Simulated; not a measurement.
# The 1T-NiTe2 bilayer (AA) under a gate, part 4 of 4

Wanted: Fermi level and gate voltage of the 1T-NiTe2 bilayer (AA) as it is charged.

Plane-wave DFT, PBE-D3(BJ), built-in PAW (the session's first sound run).

So far. Step 11 (Gated layer, added electrons -10×10¹³ per cm²): Against the uncharged case this takes -6.74 V. Step 13 (Varying the input): Of the bands kept, 10 cross the Fermi level on this path, both spins counted.

**14. The same run with other settings: magnetization = {"spin_polarized": true}**

Level of this step: plane-wave DFT, PBE-D3(BJ), built-in PAW, but for the change named below.

Another changed input: it repeats the earlier run at 1 × 10¹³ added electrons per cm² with magnetization to spin_polarized: true.

input.yaml

```yaml
crystal:
  lattice:
    - [3.7949016228, 0.0, 0.0]
    - [-1.8974508114, 3.2864812102, 0.0]
    - [0.0, 0.0, 46.2098038971]
  atoms:
    - { symbol: Te, position: [0.6666666667, 0.3333333333, 0.4144142235], spin: 0.2 }
    - { symbol: Ni, position: [0.0, 0.0, 0.4439017766], spin: 0.2 }
    - { symbol: Te, position: [0.3333333333, 0.6666666667, 0.4722791804], spin: 0.2 }
    - { symbol: Te, position: [0.6666666667, 0.3333333333, 0.5277208196], spin: 0.2 }
    - { symbol: Ni, position: [0.0, 0.0, 0.5560982234], spin: 0.2 }
    - { symbol: Te, position: [0.3333333333, 0.6666666667, 0.5855857765], spin: 0.2 }
  periodic: [true, true, false]
  symmetry: { detect: true }
total_charge: -0.012472
kpoints:
  mp_grid: { grid: [42, 42, 1] }
  band_path:
    path: [[0, 0, 0], [0.5, 0, 0], [0.33333333, 0.33333333, 0], [0, 0, 0]]
    npoints: 16
hamiltonian:
  xc: pbe
  dispersion: d3bj
scf:
  occupations: { method: fermi_dirac, width: 0.02585 }
  convergence: { dr2_threshold: 1.0e-10 }
output:
  forces: true
  eigenvalues: true
  write_potential: true
  write_density: true
  volumetric_format: npy
external_charges:
  - { charge: 0, barrier: 10, axis: 3, height: 30.56, sigma: 0.25 }
  - { charge: 0.012472, axis: 3, height: 32.06, sigma: 0.5 }
magnetization:
  spin_polarized: true
```

The run is started by

```console
$ dft run input.yaml --threads 4 --pin off --max-ram 16384MiB --backend cpu --events-out ev --progress --plain --runs-dir out
```

Numbers of over 12 decimals in the logs are rounded to 6 here.

What it wrote:

```text
[...]
Crystal: 6 atoms, lattice volume = 576.323 Å³
Basis set: ecut = 420 eV, 11243 PW (Γ), exchange–correlation on 54×54×640 points (8 copies of the dense FFT grid, shifted against one another)
Bands: 61, of which v1, the nominal top of the filled ones, is band 50 counted from 1 (49 counted from 0)
Symmetry: 6 space group operations
k-points: 169 of 1764 (time reversal used)
[...]
Starting moments: Σ|m| = 1.2 μB on 6 of 6 sites
[...]
SCF iter   1: F=—  HF=-39599.280173 eV  |F-HF|=—  |Δ(HF+E_count)|=         —  Δρ=1.44e-2 (↑9.00e-3 ↓1.44e-2)  dr2=3.77e0  dr2_m=1.41e-1  M=0.109 μB ∫|m|=0.119 μB  β_m=0.30  ethr=3.10e-3  ⟨swp⟩=21.4  Hψ=161330  notcnv=0  defer=31
[...]
spin=Collinear: LDOS preconditioning applied to the charge; magnetization (m = ρ↑ − ρ↓) channel mixes plain (no charge-response kernel on spin).
SCF iter   2: F=—  HF=-39600.606198 eV  |F-HF|=—  |Δ(HF+E_count)|=    1.33e0  Δρ=9.30e-3 (↑5.79e-3 ↓9.30e-3)  dr2=1.18e0  dr2_m=7.17e-2  M=0.092 μB ∫|m|=0.100 μB  β_m=0.51  ethr=3.10e-3  ⟨swp⟩=3.3  Hψ=34892  notcnv=0  defer=1694
[...]
SCF iter  16: F=-39602.791441 eV  HF=-39602.791441 eV  |F-HF|=8.80e-10  |Δ(HF+E_count)|=  2.47e-10  Δρ=6.66e-9 (↑5.87e-9 ↓6.66e-9)  dr2=8.40e-13  dr2_m=2.46e-14  M=-0.000 μB ∫|m|=0.000 μB  ethr=1.00e-12  ⟨swp⟩=24.7  Hψ=171017  notcnv=0
SCF 1 converged in 16 iterations: F = -39602.791441 eV  dr2 = 8.40e-13
[...]
SCF converged after 16 iterations
Magnetization: -0.0000 μB (50.0062 up, 50.0062 down)
Absolute magnetization: 0.0000 μB (∫|ρ↑−ρ↓|, with the PAW one-centre terms)
[...]
Per-site moments (μB) at R_I (Å): [(-1.668831939106993e-8, 1.064309), (-1.2712338976748935e-7, 1.053287), (-2.1376333380309676e-10, 1.053287), (-7.907597834708225e-10, 1.053287), (-1.28439108320409e-7, 1.053287), (-1.7595480379813316e-8, 1.064309)]
Free energy (F): -39602.791441 eV
[...]
Internal energy: -39602.781626 eV  (E = F + TS)
E sigma→0 (E₀):  -39602.786533 eV
Entropy (-TS):   -0.009815 eV (-1.636 meV/atom)
Fermi energy:    -4.167896 eV
[...]
--- Forces (eV/Å), atoms and charges each counted from 1 ---
  atom   1  Te    -0.00000000    -0.00000000    -0.02626717
  atom   2  Ni     0.00000000    -0.00000000     0.00708417
  atom   3  Te     0.00000000     0.00000000     0.03083445
  atom   4  Te    -0.00000000     0.00000000    -0.03843473
  atom   5  Ni     0.00000000     0.00000000    -0.00575399
  atom   6  Te     0.00000000     0.00000000     0.01355951
  external charge   1     0.00000000     0.00000000     0.02010506
  external charge   2     0.00000000     0.00000000    -0.00112730
  max |Σ_I F_I| component, the external charges' with the atoms': 1.11e-9 eV/Å
--- Band table (eV; the first three rows and the last of 338) ---
  k-point 0 ↑: bands = [... 46 lower, -4.1653, -3.7756, -3.7756, -2.9940, -2.8348, -2.8348, -2.4778, -2.4778, ... 7 higher]
  k-point 1 ↑: bands = [... 46 lower, -4.1838, -3.8241, -3.7889, -2.9716, -2.8770, -2.8384, -2.5132, -2.4744, ... 7 higher]
  k-point 2 ↑: bands = [... 46 lower, -4.2370, -3.9654, -3.8289, -3.0314, -2.8876, -2.8492, -2.6089, -2.4650, ... 7 higher]
  k-point 168 ↓: bands = [... 46 lower, -5.9591, -5.9589, -5.7380, -5.7337, -4.2893, -4.2854, -2.8934, -2.8911, ... 7 higher]
```

Elapsed: 14 min, on 4 threads of Arm Neoverse V1, shared host; peak memory 6.4 GiB; 56 min of CPU time.

Numbers from this step:

| Property | Result |
| --- | --- |
| energy at zero smearing | -39602.7865 eV |
| potential beyond the upper barrier and gate, less the barrier, from the Fermi level | 3.799 eV |

Deep bands are left out, so band numbers here count from the lowest band kept and differ from the log's. Electronic bands along the path, in eV, zero at the Fermi level; # counts the bands kept:

```tsv
point	up #14	up #15	up #19	up #20	down #14	down #15	down #19	down #20
Γ	0.00	0.00	1.33	1.33	0.00	0.00	1.33	1.33
halfway	-1.29	-1.19	-0.03	1.04	-1.29	-1.19	-0.03	1.04
M	-2.09	-2.08	0.36	0.84	-2.09	-2.08	0.36	0.84
halfway	-2.13	-1.96	0.19	0.41	-2.13	-1.96	0.19	0.41
K	-2.16	-1.79	-0.12	-0.12	-2.16	-1.79	-0.12	-0.12
halfway	-1.64	-1.37	0.42	0.61	-1.64	-1.37	0.42	0.61
Γ	0.00	0.00	1.33	1.33	0.00	0.00	1.33	1.33
```

```tsv
quantity	this run	earlier run	difference
potential beyond the upper barrier and gate, less the barrier, from the Fermi level (eV)	3.799	3.799	0
```

Nothing in the table moves by 0.01 in its unit. The run took 16 SCF cycles against 15.

Of the bands kept, 14 cross the Fermi level on this path, both spins counted.

**15. What came out**

- gap with uncharged gates: none
- gate voltage at 10×10¹³ holes per cm²: -6.74 V
- gate voltage at 10×10¹³ electrons per cm²: +6.29 V
- total capacitance near 8×10¹³ holes per cm²: 2.34 µF/cm²

**Reading.** Putting 10×10¹³ holes per cm² on the layer takes -6.74 V on the gate; how far the Fermi level moves against the bands is taken for single layers without spin and with an even electron count alone. Plates 5 Å apart would give 1.77 µF/cm² in vacuum; the computed total runs from 2.3 to 2.63 µF/cm². A value over that of the plates means that the screening charge has its centre outside the outer atoms; a low density of states works the other way. Few carriers sample few k-points, so the slopes at the lowest densities depend on the mesh and on the temperature. The gates are charged sheets behind model barriers, not atoms. The main runs have no spin polarisation; a magnetic state could lie lower and would change these results. Spin-orbit coupling is left out, which matters for the bands of elements this heavy.

[Logs are printed without paths, hosts, clocks, repeated set-up lines and the standing remarks that a program may print on its own settings, such as how far it seeks lower states.]

[Hosts, paths, dates, database ids (printed as entryN), source tags and the programs' standing remarks are cut or masked in the printed files.]

[Maps of the electrostatic potential energy from the program leave out the sawtooth potential of an applied field or a dipole correction, so their vacuum need not be flat; planar profiles and work functions include it.]
